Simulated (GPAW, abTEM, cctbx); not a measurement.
# HgTe: the scripts behind a bonding study

Short scripts, each with its output. The structure was built from the zinc-blende structure type, with a starting volume within about 10 % of a database entry's, and then relaxed; it need not be the stable form.

## Step 1: Relax the structure

```text
cell
1.0
     0.000000000    3.099496358    3.099496358
     3.099496358    0.000000000    3.099496358
     3.099496358    3.099496358    0.000000000
Hg Te
1 1
Direct
0.000000000 0.000000000 0.000000000
0.750000000 0.750000000 0.750000000
```

```python
from ase.constraints import FixSymmetry
from ase.filters import FrechetCellFilter
from ase.io import read, write
from ase.optimize import BFGS
from ase.parallel import parprint
from gpaw import GPAW, PW, FermiDirac

atoms = read("start.vasp")
atoms.set_constraint(FixSymmetry(atoms))
atoms.calc = GPAW(mode=PW(570), xc="PBE", kpts={"size": (5, 5, 5), "gamma": True},
                 occupations=FermiDirac(0.1), maxiter=120, symmetry={"tolerance": 1e-5}, txt="relax.txt")
BFGS(FrechetCellFilter(atoms), maxstep=0.15).run(fmax=0.03, steps=40)
parprint("cell  %.4f %.4f %.4f  %.2f %.2f %.2f" % tuple(atoms.cell.cellpar()))
parprint("volume %.3f A^3, largest force %.3f eV/A, largest stress %.2f GPa" % (atoms.get_volume(), abs(atoms.get_forces()).max(), 160.218 * abs(atoms.get_stress()).max()))
atoms.set_constraint()
write("relaxed.vasp", atoms, direct=True)
```

```console
$ OMP_NUM_THREADS=1 mpirun -n 4 gpaw python run.py > gpaw.log
```

```text
      Step        Energy          fmax
BFGS:    0       -4.046312        2.344576
BFGS:    1       -4.247156        1.659010
BFGS:    2       -4.483172        0.350318
BFGS:    3       -4.497130        0.073399
BFGS:    4       -4.497886        0.004337
cell  4.7059 4.7059 4.7059  60.00 60.00 60.00
volume 73.689 A^3, largest force 0.000 eV/A, largest stress 0.02 GPa
```

Time: 17 s on 4 cores of Arm Neoverse V1 (shared host), peak memory 0.71 GiB.

## Step 2: Build the all-electron density and subtract free atoms

```text
cell
1.0
     0.000000000    3.327550640    3.327550640
     3.327550640    0.000000000    3.327550640
     3.327550640    3.327550640    0.000000000
Hg Te
1 1
Direct
0.000000000 0.000000000 0.000000000
0.250000000 0.250000000 0.250000000
```

```python
import numpy as np
from ase.io import read
from ase.units import Bohr
from gpaw import GPAW, PW, FermiDirac
from gpaw.calculator import GPAW as OldGPAW
from gpaw.mpi import serial_comm, world
from scipy.special import erfc
from scipy.spatial import cKDTree

atoms = read("cell.vasp")
atoms.calc = GPAW(mode=PW(450), xc="PBE", kpts={"size": (6, 6, 6), "gamma": True},
                 occupations=FermiDirac(0.1), maxiter=120, symmetry={"tolerance": 1e-5}, txt="scf.txt")
atoms.get_potential_energy()
rho = atoms.calc.get_all_electron_density(gridrefinement=2)
moments = atoms.get_magnetic_moments() if atoms.calc.get_number_of_spins() == 2 else np.zeros(len(atoms))
total = atoms.get_magnetic_moment() if moments.any() else 0.0
if world.rank == 0:
    free = OldGPAW(mode=PW(450), xc="PBE", txt=None, communicator=serial_comm)
    neutral = atoms.copy()
    neutral.set_initial_magnetic_moments(None)
    free.initialize(neutral)
    free.set_positions(neutral)
    drho = rho - free.get_all_electron_density(gridrefinement=2)
    # GPAW starts from confined atoms: exchange their smooth part for that of the datasets' free atoms
    h = np.stack(np.meshgrid(*[np.fft.fftfreq(n, 1 / n) for n in drho.shape], indexing="ij"), -1)
    gabs = np.linalg.norm(h @ atoms.cell.reciprocal(), axis=-1)
    tails = np.fft.fftn(free.get_pseudo_density(gridrefinement=2))
    g, form, v0 = np.linspace(0, gabs.max(), 1500), {}, 0
    for e in set(atoms.symbols):
        idx = atoms.symbols.search(e)
        d = free.setups[idx[0]].data
        r, w = d.rgd.r_g * Bohr, d.rgd.r_g**2 * d.rgd.dr_g
        j0 = np.sinc(2 * g[:, None] * r)
        smooth = sum(f * p**2 for f, p in zip(d.f_j, d.phit_jg)) + np.sqrt(4 * np.pi) * d.nct_g
        full = sum(f * p**2 for f, p in zip(d.f_j, d.phi_jg)) + np.sqrt(4 * np.pi) * d.nc_g
        phase = sum(np.exp(-2j * np.pi * h @ s) for s in atoms.get_scaled_positions()[idx])
        tails -= np.interp(gabs, g, j0 @ (smooth * w)) * phase * drho.size / atoms.get_volume()
        form[e] = j0 @ (full * w)
        v0 += 2 * np.pi / 3 * 14.3996 * (full * w * r**2).sum() * len(idx)  # V A^3
    tails *= 0.5 * erfc((gabs - 1.8) / 0.25)  # the tails differ at long wavelengths alone
    drho += np.fft.ifftn(tails).real  # crystal minus superposed spherical free atoms
    np.save("drho.npy", drho)
    dv = atoms.get_volume() / drho.size
    print("grid", drho.shape, " electrons %.3f" % (rho.sum() * dv), " moved by bonding %.3f e" % (abs(drho).sum() * dv / 2))
    pts = np.indices(drho.shape).reshape(3, -1).T / drho.shape @ atoms.cell
    shifts = (np.indices((3, 3, 3)).reshape(3, -1).T - 1) @ atoms.cell
    images = (atoms.positions[None] + shifts[:, None]).reshape(-1, 3)
    dist, idx = cKDTree(images).query(pts, k=4)
    out = drho.ravel()[dist[:, 0] > 0.5]
    print("deformation density beyond 0.5 A of the nuclei: max %.3f, min %.3f e/A^3" % (out.max(), out.min()))
    tie = dist < dist[:, :1] + 1e-4
    q = -np.bincount((idx % len(atoms))[tie], (drho.ravel()[:, None] / tie.sum(1, keepdims=True) * tie)[tie], len(atoms)) * dv
    print("atom        x       y       z   Voronoi charge  moment")
    for a, s, c, m in zip(atoms, atoms.get_scaled_positions(), q, moments):
        print("%-2s%-3d %7.4f %7.4f %7.4f %10.3f %10.2f" % (a.symbol, a.index + 1, *s, c, m))
    np.savez("free.npz", g=g, **form)
    print("mean inner potential of superposed free atoms %.3f V" % (v0 / atoms.get_volume()))
    print("total magnetic moment %.3f muB" % total)
```

```console
$ OMP_NUM_THREADS=1 mpirun -n 4 gpaw python run.py > gpaw.log
```

```text
grid (48, 48, 48)  electrons 132.000  moved by bonding 0.356 e
deformation density beyond 0.5 A of the nuclei: max 0.092, min -0.055 e/A^3
atom        x       y       z   Voronoi charge  moment
Hg1    0.0000  0.0000  0.0000      0.174       0.00
Te2    0.2500  0.2500  0.2500     -0.174       0.00
mean inner potential of superposed free atoms 14.163 V
total magnetic moment 0.000 muB
```

Time: 6.1 s.

## Step 3: Fourier-transform the difference

```python
from cctbx import adptbx, crystal, miller, xray
from cctbx.eltbx import tiny_pse
import numpy as np

cs = crystal.symmetry(unit_cell=(6.6551, 6.6551, 6.6551, 90, 90, 90), space_group_symbol='Hall: F -4 2 3')  # F-43m
atoms = [  # label, site, U (iso, or U11 U22 U33 U12 U13 U23 in A^2), occupancy
    ("Hg1", (0, 0, 0), 0.0000, 1),
    ("Te1", (0.25, 0.75, 0.75), 0.0000, 1),
]
xs = xray.structure(crystal_symmetry=cs)
for label, site, u, occ in atoms:
    u = adptbx.u_cif_as_u_star(cs.unit_cell(), u) if isinstance(u, tuple) else u
    xs.add_scatterer(xray.scatterer(label, site=site, u=u, occupancy=occ))
xs.scattering_type_registry(table="wk1995")
drho = np.load("drho.npy")
T = np.array([[-1, 1, 1], [1, -1, 1], [1, 1, -1]])  # conventional axes in terms of the primitive ones
dF = np.fft.ifftn(drho) * 294.75692  # electrons a conventional cell, indexed by primitive hkl
ms = miller.build_set(cs, anomalous_flag=False, d_min=0.9).sort("resolution")
iam = ms.structure_factors_from_scatterers(xs, algorithm="direct").f_calc()
p1 = xs.expand_to_p1()
z = np.array([tiny_pse.table(sc.scattering_type).atomic_number() for sc in p1.scatterers()])
x = np.array(p1.sites_frac())
free = np.load("free.npz")
print("static structure factors of the conventional cell: F in electrons, V (Mott-Bethe) in volts")
print("   h  k  l      d  |F| table  |F| free   |F| DFT   change   |V| free  |V| DFT  change %")
for h, d, table in list(zip(ms.indices(), ms.d_spacings().data(), iam.data()))[:16]:
    df = dF[tuple(np.rint(np.linalg.solve(T, h)).astype(int))]
    phase = np.exp(2j * np.pi * x @ h)
    f = sum(np.interp(1 / d, free["g"], free[sc.scattering_type]) * p for sc, p in zip(p1.scatterers(), phase))
    fz = (z * phase).sum()
    c = 14.3996 * d * d / (np.pi * cs.unit_cell().volume())
    v0, v1 = abs(fz - f) * c, abs(fz - f - df) * c
    print("%4d%3d%3d %7.4f %9.3f %9.3f %9.3f %8.3f %9.3f %8.3f %8s" % (h + (d, abs(table), abs(f), abs(f + df), abs(f + df) - abs(f), v0, v1, "%.1f" % (100 * (v1 / v0 - 1)) if v0 > 0.02 else "-")))
```

```console
$ python run.py
```

```text
static structure factors of the conventional cell: F in electrons, V (Mott-Bethe) in volts
   h  k  l      d  |F| table  |F| free   |F| DFT   change   |V| free  |V| DFT  change %
   1  1  1  3.8423   348.238   348.219   348.128   -0.091     7.805    7.807      0.0
   0  2  0  3.3275   109.375   109.198   108.639   -0.559     0.482    0.579     20.0
   0  2  2  2.3529   431.539   431.574   431.237   -0.338     8.301    8.330      0.4
   1  3  1  2.0066   299.524   299.407   299.100   -0.307     5.194    5.214      0.4
   2  2  2  1.9212   100.255    99.972   100.160    0.188     0.690    0.680     -1.4
   0  4  0  1.6638   384.856   384.541   384.469   -0.072     6.175    6.178      0.1
   1  3  3  1.5268   271.140   270.838   271.157    0.319     4.041    4.031     -0.3
   0  4  2  1.4881    93.139    92.834    93.026    0.192     0.660    0.653     -1.0
   2  4  2  1.3585   353.028   352.717   352.964    0.247     5.030    5.023     -0.1
   3  3  3  1.2808   250.595   250.408   250.581    0.173     3.365    3.360     -0.1
   1  5  1  1.2808   250.595   250.408   250.512    0.104     3.365    3.363     -0.1
   0  4  4  1.1765   328.624   328.553   328.709    0.155     4.293    4.289     -0.1
   1  5  3  1.1249   234.529   234.538   234.615    0.077     2.909    2.907     -0.1
   2  4  4  1.1092    83.775    83.752    83.726   -0.025     0.540    0.541      0.1
   0  6  0  1.1092    83.775    83.752    83.744   -0.008     0.540    0.541      0.0
   0  6  2  1.0523   309.033   309.178   309.198    0.020     3.768    3.767     -0.0
```

Time: 0.28 s on 1 core of Arm Neoverse V1 (shared host), peak memory 0.08 GiB.

## Step 4: Rock the beam across one reflection

```python
import abtem
import numpy as np
from ase.build import make_supercell
from ase.io import read

abtem.config.set({"dask.lazy": False, "fft": "fftw", "diagnostics.progress_bar": False})
M = [[-1, 1, -1], [-1, 1, 1], [1, 1, -1]]  # rows: x, y and beam direction in the primitive cell's axes
unit = make_supercell(read("cell.vasp"), M)
unit.set_cell(list(unit.cell.lengths()) + [90, 90, 90], scale_atoms=True)
unit.positions[:, 2] += 0.8319  # keeps atomic planes off the slice boundaries
unit.wrap()
slab = unit * (1, 1, 76)
print(slab.get_chemical_formula(), "| box %.2f x %.2f x %.2f A" % tuple(slab.cell.lengths()))

# change of the potential by bonding, from the DFT deformation density (Poisson's equation term by term)
drho = np.load("drho.npy")
prim = read("cell.vasp")
h = np.stack(np.meshgrid(*[np.fft.fftfreq(n, 1 / n) for n in drho.shape], indexing="ij"), -1).reshape(-1, 3).astype(int)
g2 = ((h @ prim.cell.reciprocal()) ** 2).sum(1)
keep = (g2 > 0) & (g2 < 2.5**2)
shape = (148, 148, 40)
vg = np.zeros(shape, complex)
hm = h[keep] @ np.array(M).T
move = np.exp(-2j * np.pi * hm[:, 2] * (0.8319 / unit.cell[2, 2] - 0.5 / shape[2]))  # the same shift, sampled at mid-points
vg[tuple(hm.T % np.array(shape)[:, None])] = -14.3996 / np.pi * (np.fft.fftn(drho).ravel() / drho.size)[keep] / g2[keep] * move
dV = np.fft.ifftn(vg).real * vg.size
dV = dV.reshape(148, 148, 4, 10).mean(3) * unit.cell[2, 2] / 4  # V A, projected in each slice
dV = np.tile(dV.transpose(2, 0, 1), (76, 1, 1))


def build(atoms):
    p = abtem.Potential(atoms, gpts=(148, 148), slice_thickness=[slab.cell[2, 2] / 304] * 304,
                        parametrization="lobato", projection="infinite", exit_planes=76).build()
    p.array[:] += BONDING * dV
    return p


def potentials():
    yield build(slab)  # atoms at rest


for label, BONDING in (("IAM", 0.0), ("DFT", 1.0)):
    print("=====", label)
    potential = build(slab)
    print("grid", potential.gpts, "slices", potential.num_slices)
    thickness = potential.exit_thicknesses
    h = np.array(M) @ np.linalg.solve(np.array([[-1, 1, 1], [1, -1, 1], [1, 1, -1]]), [2, 0, 0])
    ix, iy = round(h[0]) * 1, round(h[1]) * 1
    gxy = h[:2] / unit.cell.lengths()[:2]
    along = gxy / np.hypot(*gxy)
    across = np.array([-along[1], along[0]])
    bragg = 500 * abtem.PlaneWave(energy=100000).wavelength * np.hypot(*gxy)
    print("Bragg angle %.3f mrad; beam tilted 37 mrad off the zone axis across the row" % bragg)
    print("dark-field intensity of 2 0 0 against tilt along the row, in Bragg angles")
    print("  t (A)" + "".join("%8.2f" % s for s in [0.2, 0.4, 0.6, 0.8, 1.0, 1.2, 1.4, 1.6, 1.8, 2.0, 2.2, 2.4, 2.6]))
    rows = []
    row = [(n * ix, n * iy) for n in range(-8, 9)]
    for s in [0.2, 0.4, 0.6, 0.8, 1.0, 1.2, 1.4, 1.6, 1.8, 2.0, 2.2, 2.4, 2.6]:
        tilt = -s * bragg * along + 37 * across
        dp = abtem.PlaneWave(energy=100000, tilt=tuple(tilt)).multislice(potential).diffraction_patterns(max_angle="valid").array
        rows.append(dp[:, dp.shape[1] // 2 + ix, dp.shape[2] // 2 + iy])
        if s == 1.0:
            cx, cy = dp.shape[1] // 2, dp.shape[2] // 2
            share = sum(dp[:, cx + i, cy + j] for i, j in row if abs(i) < cx and abs(j) < cy) / dp.sum(axis=(1, 2))
            total = dp.sum(axis=(1, 2))
    for t, a in list(zip(thickness, np.array(rows).T))[1:]:
        print("%7.1f" % t + "".join("%8.4f" % v for v in a))
    print("at the Bragg tilt, share in the row:", share[1:].round(3).tolist(), "total:", total[1:].round(3).tolist())
```

```console
$ python run.py
```

```text
Hg304Te304 | box 6.66 x 6.66 x 505.79 A
===== IAM
grid (148, 148) slices 304
Bragg angle 5.562 mrad; beam tilted 37 mrad off the zone axis across the row
dark-field intensity of 2 0 0 against tilt along the row, in Bragg angles
  t (A)    0.20    0.40    0.60    0.80    1.00    1.20    1.40    1.60    1.80    2.00    2.20    2.40    2.60
  126.4  0.0008  0.0009  0.0012  0.0014  0.0015  0.0016  0.0017  0.0015  0.0015  0.0015  0.0012  0.0010  0.0007
  252.9  0.0014  0.0018  0.0029  0.0062  0.0080  0.0082  0.0058  0.0041  0.0031  0.0011  0.0004  0.0002  0.0002
  379.3  0.0020  0.0034  0.0048  0.0090  0.0222  0.0113  0.0064  0.0048  0.0039  0.0011  0.0001  0.0000  0.0003
  505.8  0.0007  0.0022  0.0114  0.0026  0.0262  0.0051  0.0113  0.0032  0.0015  0.0011  0.0012  0.0009  0.0000
at the Bragg tilt, share in the row: [0.6520000100135803, 0.30799999833106995, 0.20800000429153442, 0.22699999809265137] total: [0.9819999933242798, 0.9559999704360962, 0.9419999718666077, 0.9330000281333923]
===== DFT
grid (148, 148) slices 304
Bragg angle 5.562 mrad; beam tilted 37 mrad off the zone axis across the row
dark-field intensity of 2 0 0 against tilt along the row, in Bragg angles
  t (A)    0.20    0.40    0.60    0.80    1.00    1.20    1.40    1.60    1.80    2.00    2.20    2.40    2.60
  126.4  0.0009  0.0010  0.0013  0.0014  0.0015  0.0017  0.0018  0.0017  0.0017  0.0017  0.0015  0.0012  0.0008
  252.9  0.0026  0.0031  0.0031  0.0050  0.0065  0.0070  0.0061  0.0056  0.0043  0.0020  0.0009  0.0002  0.0001
  379.3  0.0036  0.0061  0.0074  0.0071  0.0197  0.0093  0.0088  0.0072  0.0054  0.0017  0.0003  0.0001  0.0003
  505.8  0.0016  0.0042  0.0164  0.0017  0.0239  0.0037  0.0160  0.0051  0.0024  0.0017  0.0020  0.0012  0.0002
at the Bragg tilt, share in the row: [0.6520000100135803, 0.3089999854564667, 0.20800000429153442, 0.2280000001192093] total: [0.9819999933242798, 0.9559999704360962, 0.9409999847412109, 0.9330000281333923]
```

Time: 29 s.

[Outputs are excerpts: Python notices, other lines and further rows are left out; steps that failed or that the build refused (PBEsol, TPSS) are not shown.]

[Logs are printed without paths, hosts, clocks, repeated set-up lines and the standing remarks that a program may print on its own settings, such as how far it seeks lower states.]
